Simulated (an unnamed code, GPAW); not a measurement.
**Cutoff, mesh and smearing for 1T-FeClI monolayer**

Aim: the settings at which the work function of 1T-FeClI monolayer stops moving.

Calculated with GPAW 26.7.0 and the unnamed code; unnamed-code plane waves; layer without images along its normal, relaxation of atoms and in-plane cell, in the first sound run; inputs show where later runs differ.

Report form: the programs' logs are mostly left out.

**1. Set-up**

The cell holds 3 atoms: 1 I, 1 Fe and 1 Cl. Cell: a = 3.604 Å, b = 3.604 Å, c = 20.629 Å, α = 90.0°, β = 90.0°, γ = 120.0°. Vacuum lies along c.

As a file:

```cif
data_structure
_symmetry_space_group_name_H-M 'P 1'
_symmetry_Int_Tables_number 1
_cell_length_a 3.6040
_cell_length_b 3.6040
_cell_length_c 20.6294
_cell_angle_alpha 90.000
_cell_angle_beta 90.000
_cell_angle_gamma 120.000
_cell_volume 232.05
loop_
_atom_site_label
_atom_site_type_symbol
_atom_site_fract_x
_atom_site_fract_y
_atom_site_fract_z
_atom_site_occupancy
I1 I 0.66667 0.33333 0.43627 1
Fe2 Fe 0.00000 0.00000 0.51691 1
Cl3 Cl 0.33333 0.66667 0.56373 1
```

**2. Relaxing the atoms**

Forces are removed first; all later runs use this geometry.

Contents of input.yaml:

```yaml
crystal:
  lattice:
    - [3.603982, 0.0, 0.0]
    - [-1.801991, 3.1211399668, 0.0]
    - [0.0, 0.0, 20.6293845382]
  atoms:
    - { symbol: I, position: [0.6666666667, 0.3333333333, 0.4362708923] }
    - { symbol: Fe, position: [0.0, 0.0, 0.5169097768], spin: 4.0 }
    - { symbol: Cl, position: [0.3333333333, 0.6666666667, 0.5637291077] }
  periodic: [true, true, false]
magnetization:
  spin_polarized: true
kpoints:
  mp_grid: { grid: [9, 9, 1] }
hamiltonian:
  xc: pbe
scf:
  occupations: { method: fermi_dirac, width: 0.05 }
relax:
  f_tol: 0.01
  max_steps: 90
  cell: {}
```

Started as:

```sh
$ dft run input.yaml --threads 4 --pin off --max-ram 8192MiB --backend cpu --events-out ev --progress --plain --runs-dir out
```

The job ended after 35 s (4 threads of Intel Xeon Platinum 8559C (Emerald Rapids), shared host; peak memory 0.84 GiB; 2 min of CPU time).

The steps of the relaxation:

| step | energy less that of the first step (eV) | largest force component (eV/Å) | volume (Å³) |
| --- | --- | --- | --- |
| 1 | 0.0000 | 2.1980 | 326.87 |
| 2 | -0.4292 | 1.0621 | 332.92 |
| 3 | -0.5509 | 0.4344 | 336.78 |
| 4 | -0.6216 | 0.0670 | 353.87 |
| 5 | -0.6322 | 0.0317 | 364.43 |
| 6 | -0.6324 | 0.0057 | 365.95 |
| 7* | -0.6346 | 0.0052 | 365.95 |

Relaxation steps marked * repeat the geometry before them on a plane-wave basis chosen anew for their cell, so energy and pressure can jump there.

The run keeps the 6 symmetry operations that it works with, so distortions that break them were not tested.

```
cell as run  before  after  change
      a (Å)   3.604  3.813  +5.8 %
      b (Å)   3.604  3.813  +5.8 %
```

The atoms that moved most (Å, along periodic axes as changes of fractional coordinates times the final cell, across vacuum about the mean position):

```
atom     dx     dy      dz  length
 Cl3  0.000  0.000   0.206   0.206
  I1  0.000  0.000  -0.130   0.130
 Fe2  0.000  0.000  -0.076   0.076
```

The relaxed structure:

```
I Fe Cl
1.0
     3.81338    0.00000    0.00000
    -1.90669    3.30248    0.00000
     0.00000    0.00000   29.05877
I Fe Cl
1 1 1
Direct
  0.66667 0.33333 0.30523
  0.00000 0.00000 0.36436
  0.33333 0.66667 0.40729
```

This step gave:

```yaml
free_energy: -13073.9530 eV
smearing_term_ts: 0.02259 eV
magnetization: 4.000 μB
absolute_magnetization: 4.027 μB
site_moments: 0.1884, 3.422, 0.1288 μB
symmetry_operations: 6
```

Site moment by atom:

```csv
atom,site moment (μB)
I1,0.19
Fe2,3.42
Cl3,0.13
```

The relaxation lowered the energy of the cell by 0.635 eV.

**3. Plane waves, PBE**

The work function is the vacuum plateau of the electrostatic potential less the Fermi level; a dipole layer lets the two faces have plateaus of their own.

This step: GPAW, PAW setups; slab in vacuum (GPAW 26.7.0).

The cell differs from the one that the last finished run ended in (c 29.059 → 20.966 Å).

Contents of run.py:

```python
import json
import numpy as np
from ase import Atoms
from gpaw import GPAW, PW

slab = Atoms(
    ['I', 'Fe', 'Cl'],
    positions=[
        [1.90669, 1.10083, 9.00000],
        [-0.00000, -0.00000, 10.71823],
        [0.00000, 2.20165, 11.96561]],
    cell=[[3.81338, -0.0, 0.0], [-1.90669, 3.30248, 0.0], [0.0, 0.0, 20.9656]],
    pbc=[True, True, False],
    magmoms=[0.0, 4.0, 0.0])

slab.calc = GPAW(mode=PW(400), xc='PBE', kpts={'size': (9, 9, 1), 'gamma': True},
                 occupations={'name': 'fermi-dirac', 'width': 0.05}, nbands='160%',
                 convergence={'density': 1e-05}, maxiter=200,
                 poissonsolver={'dipolelayer': 'xy'},
                 symmetry={'tolerance': 1e-3}, txt='slab.txt')
result = {}
energy = slab.get_potential_energy()
fermi = slab.calc.get_fermi_level()
v = slab.calc.get_electrostatic_potential().mean((0, 1)) - fermi
n = slab.calc.get_pseudo_density().mean((0, 1))
L = slab.cell[2, 2]
z = np.arange(len(v)) * L / len(v)
low, high = slab.positions[:, 2].min(), slab.positions[:, 2].max()
below, above = np.interp([low - 6.8, high + 6.8], z, v)
slopes = [np.interp(x, z, np.gradient(v, z)) for x in (low - 6.8, high + 6.8)]
eps = np.array([[slab.calc.get_eigenvalues(k, s) for k in range(len(slab.calc.get_ibz_k_points()))]
                for s in range(slab.calc.get_number_of_spins())]) - fermi
top, bottom = eps[eps < 0].max(), eps[eps > 0].min()
dipole = slab.get_dipole_moment()[2]
print(f'energy {energy:.4f} eV, Fermi level {fermi:.4f} eV, dipole {dipole:.5f} e A')
print(f'potential 6.8 A off the faces, from the Fermi level: lower {below:.4f} eV, upper {above:.4f} eV')
print(f'slope of the potential there: lower {slopes[0]:.5f}, upper {slopes[1]:.5f} eV/A')
print(f'nearest levels on the mesh: {top:.4f} and {bottom:.4f} eV')
print('magnetic moment', round(slab.get_magnetic_moment(), 3))
result.update(energy=energy, fermi=fermi, dipole=dipole, below=below, above=above, slopes=slopes, edges=[top, bottom],
              z=z.tolist(), v=v.tolist(), n=n.tolist(), positions=slab.positions.tolist(),
              forces=slab.get_forces(apply_constraint=False).tolist(), moments=slab.get_magnetic_moments().tolist())
json.dump(result, open('result.json', 'w'))
```

Started as:

```sh
$ OMP_NUM_THREADS=1 OPENBLAS_NUM_THREADS=1 python run.py
```

Numbers from this step:

```
dipole along the normal                    : -0.03980 e·Å
levels nearest the Fermi level on the mesh : -0.02499, 0.01600 eV from the Fermi level
upper work function                        : 5.383 eV
lower work function                        : 4.810 eV
site moments                               : 0.1597, 3.356, 0.07891 μB
sum of the site moments                    : 3.594 μB
```

Table of electrostatic potential energy of an electron (without an applied field's), less the Fermi level, planar mean by z:

z (Å), electrostatic potential energy of an electron (without an applied field's), less the Fermi level, planar mean (eV) and a bar from the least value:
```
      0.0        5.1 ##############################
      0.5        4.8 #############################
      1.0        4.8 #############################
      1.5        4.8 #############################
      2.0        4.8 #############################
      2.5        4.8 #############################
      3.0        4.8 #############################
      3.5        4.8 #############################
      4.0        4.8 #############################
      4.5        4.8 #############################
      5.0        4.8 #############################
      5.5        4.8 #############################
      6.0        4.8 #############################
      6.5        4.8 #############################
      7.0        4.6 #############################
      7.5        4.1 ############################
      8.0        1.6 #########################
      8.5       -7.3 ##############
      9.0      -18.0 
      9.5       -8.3 ############
     10.0       -2.5 ####################
     10.5       -7.5 #############
     11.0       -7.1 ##############
     11.5       -5.6 ################
     12.0      -12.2 #######
     12.5       -0.6 ######################
     13.0        4.2 #############################
     13.5        5.2 ##############################
     14.0        5.3 ##############################
     14.5        5.4 ##############################
     15.0        5.4 ##############################
     15.5        5.4 ##############################
     16.0        5.4 ##############################
     16.5        5.4 ##############################
     17.0        5.4 ##############################
     17.5        5.4 ##############################
     18.0        5.4 ##############################
     18.5        5.4 ##############################
     19.0        5.4 ##############################
     19.5        5.4 ##############################
     20.0        5.4 ##############################
     20.5        5.4 ##############################
```

The pseudo valence density, planar mean oscillates, so the rows of the table below give means over windows of 0.5 Å about each position, cut where the curve ends. Its maxima inside the range that stand out by 2 % of the span (Å: e/Å³): 8.56: 0.302, 9.63: 0.339, 10.70: 0.682, 11.55: 0.433. Its minima: 8.99: 0.148, 10.05: 0.277, 11.34: 0.398.

Pseudo valence density, planar mean against z; means over each step:

z (Å), pseudo valence density, planar mean (e/Å³) and a bar:
```
      5.0      0.000 
      5.5      0.000 
      6.0      0.000 
      6.5      0.002 
      7.0      0.009 #
      7.5      0.041 ##
      8.0      0.148 #########
      8.5      0.267 ###############
      9.0      0.198 ###########
      9.5      0.312 ##################
     10.0      0.299 #################
     10.5      0.515 ##############################
     11.0      0.522 ##############################
     11.5      0.418 ########################
     12.0      0.381 ######################
     12.5      0.275 ################
     13.0      0.087 #####
     13.5      0.016 #
     14.0      0.003 
     14.5      0.001 
     15.0      0.000 
     15.5      0.000
```

Force by atom:

| atom | x (eV/Å) | y (eV/Å) | z (eV/Å) | size |
| --- | --- | --- | --- | --- |
| I1 | 0.0000 | 0.0000 | -0.0504 | 0.0504 |
| Fe2 | 0.0000 | 0.0000 | 0.0266 | 0.0266 |
| Cl3 | 0.0000 | 0.0000 | 0.0239 | 0.0239 |

The potential is flat to 3.6e-5 eV/Å where it is read, so the vacuum is wide enough. The geometry is the other program's minimum; here the largest force on a free atom is 0.050 eV/Å.

**4. Cutoff 200**

The cutoff limits how sharply the smooth valence waves can vary, which tells mostly near the atoms.

run.py: that of step 3 with these lines changed.

```diff
@@ -15,3 +15,3 @@
 
-slab.calc = GPAW(mode=PW(400), xc='PBE', kpts={'size': (9, 9, 1), 'gamma': True},
+slab.calc = GPAW(mode=PW(200), xc='PBE', kpts={'size': (9, 9, 1), 'gamma': True},
                  occupations={'name': 'fermi-dirac', 'width': 0.05}, nbands='160%',
```

The run finished. A setting was moved off its sound value on purpose, so it serves as a test and not as the result.

The fault put into the input: a cutoff under that of the base run: the energy of the cell lies 1.7 eV from the base value (ecut = 200).

Side by side:

```
                     quantity   this run  sound run  difference
dipole along the normal (e·Å)  -0.041265  -0.039803    -0.00146
     upper work function (eV)     5.4791     5.3826      0.0965
     lower work function (eV)     4.8847     4.8103      0.0744
 sum of the site moments (μB)     3.6038     3.5943     0.00950
```

The two runs differ clearly in the upper work function: 5.48 eV against 5.38 eV.

**5. Cutoff 300**

run.py: that of step 4 with these lines changed.

```diff
@@ -15,3 +15,3 @@
 
-slab.calc = GPAW(mode=PW(200), xc='PBE', kpts={'size': (9, 9, 1), 'gamma': True},
+slab.calc = GPAW(mode=PW(300), xc='PBE', kpts={'size': (9, 9, 1), 'gamma': True},
                  occupations={'name': 'fermi-dirac', 'width': 0.05}, nbands='160%',
```

The run finished. A setting was moved off its sound value on purpose, so it serves as a test and not as the result.

The fault put into the input: a cutoff under that of the base run: the energy of the cell lies 0.17 eV from the base value (ecut = 300).

The two runs compared:

```csv
quantity,this run,sound run,difference
dipole along the normal (e·Å),-0.039556,-0.039803,2.5e-4
upper work function (eV),5.3651,5.3826,-0.0175
lower work function (eV),4.7953,4.8103,-0.0151
sum of the site moments (μB),3.5857,3.5943,-0.00867
```

**6. Cutoff 700: ecut = 700**

run.py: that of step 5 with these lines changed.

```diff
@@ -15,3 +15,3 @@
 
-slab.calc = GPAW(mode=PW(300), xc='PBE', kpts={'size': (9, 9, 1), 'gamma': True},
+slab.calc = GPAW(mode=PW(700), xc='PBE', kpts={'size': (9, 9, 1), 'gamma': True},
                  occupations={'name': 'fermi-dirac', 'width': 0.05}, nbands='160%',
```

This step gave:

* dipole along the normal: -0.03978 e·Å
* levels nearest the Fermi level on the mesh: -0.02477, 0.01601 eV from the Fermi level
* upper work function: 5.385 eV
* lower work function: 4.813 eV
* site moments: 0.1601, 3.358, 0.08017 μB
* sum of the site moments: 3.599 μB

Electrostatic potential energy of an electron (without an applied field's), less the Fermi level, planar mean against z:

z (Å), electrostatic potential energy of an electron (without an applied field's), less the Fermi level, planar mean (eV) and a bar from the least value:
```
        0        5.1 ##############################
        1        4.8 #############################
        2        4.8 #############################
        3        4.8 #############################
        4        4.8 #############################
        5        4.8 #############################
        6        4.8 #############################
        7        4.6 #############################
        8        1.6 #########################
        9      -18.1 
       10       -2.5 ####################
       11       -7.1 ##############
       12      -12.2 ########
       13        4.2 #############################
       14        5.3 ##############################
       15        5.4 ##############################
       16        5.4 ##############################
       17        5.4 ##############################
       18        5.4 ##############################
       19        5.4 ##############################
       20        5.4 ##############################
```

The pseudo valence density, planar mean oscillates, so the rows of the table below give means over windows of 0.5 Å about each position, cut where the curve ends. Its maxima inside the range that stand out by 2 % of the span (Å: e/Å³): 8.52: 0.304, 9.50: 0.347, 10.81: 0.662, 11.63: 0.436. Its minima: 9.01: 0.148, 9.99: 0.277, 11.30: 0.394.

Pseudo valence density, planar mean against z; means over each step:

z (Å), pseudo valence density, planar mean (e/Å³) and a bar:
```
      5.0      0.000 
      5.5      0.000 
      6.0      0.000 
      6.5      0.002 
      7.0      0.009 #
      7.5      0.040 ##
      8.0      0.146 ########
      8.5      0.270 ################
      9.0      0.196 ###########
      9.5      0.316 ##################
     10.0      0.297 #################
     10.5      0.517 ##############################
     11.0      0.520 ##############################
     11.5      0.417 ########################
     12.0      0.382 ######################
     12.5      0.278 ################
     13.0      0.082 #####
     13.5      0.016 #
     14.0      0.003 
     14.5      0.001 
     15.0      0.000 
     15.5      0.000
```

The upper face's work function is 5.385 eV, against 5.383 eV in the first plane-wave PBE run at this geometry.

**7. K mesh 3×3**

The mesh in the plane samples the bands: a metal's Fermi level needs it dense, and band edges must lie on it.

run.py: that of step 6 with these lines changed.

```diff
@@ -15,3 +15,3 @@
 
-slab.calc = GPAW(mode=PW(700), xc='PBE', kpts={'size': (9, 9, 1), 'gamma': True},
+slab.calc = GPAW(mode=PW(400), xc='PBE', kpts={'size': (3, 3, 1), 'gamma': True},
                  occupations={'name': 'fermi-dirac', 'width': 0.05}, nbands='160%',
```

The run finished with changed settings (kpts = [3, 3]); it serves as a test.

Side by side:

```
                     quantity   this run  sound run  difference
dipole along the normal (e·Å)  -0.044030  -0.039803    -0.00423
     upper work function (eV)     5.3493     5.3826     -0.0333
     lower work function (eV)     4.7163     4.8103     -0.0940
 sum of the site moments (μB)     3.6080     3.5943      0.0136
```

One result that differs is the dipole along the normal, -0.0440 e·Å against -0.0398 e·Å.

**8. K mesh 5×5**

run.py: that of step 7 with these lines changed.

```diff
@@ -15,3 +15,3 @@
 
-slab.calc = GPAW(mode=PW(400), xc='PBE', kpts={'size': (3, 3, 1), 'gamma': True},
+slab.calc = GPAW(mode=PW(400), xc='PBE', kpts={'size': (5, 5, 1), 'gamma': True},
                  occupations={'name': 'fermi-dirac', 'width': 0.05}, nbands='160%',
```

The run finished with changed settings (kpts = [5, 5]); it serves as a test.

The two runs compared:

| quantity | this run | sound run | difference |
| --- | --- | --- | --- |
| dipole along the normal (e·Å) | -0.039657 | -0.039803 | 1.5e-4 |
| upper work function (eV) | 5.3565 | 5.3826 | -0.0261 |
| lower work function (eV) | 4.7864 | 4.8103 | -0.0239 |
| sum of the site moments (μB) | 3.5942 | 3.5943 | -1.3e-4 |

(Continued in part 2 of 2.)

[Logs are printed without paths, hosts, clocks, repeated set-up lines and the standing remarks that a program may print on its own settings, such as how far it seeks lower states.]

[Hosts, paths, dates, database ids (printed as entryN), source tags and the programs' standing remarks are cut or masked in the printed files.]
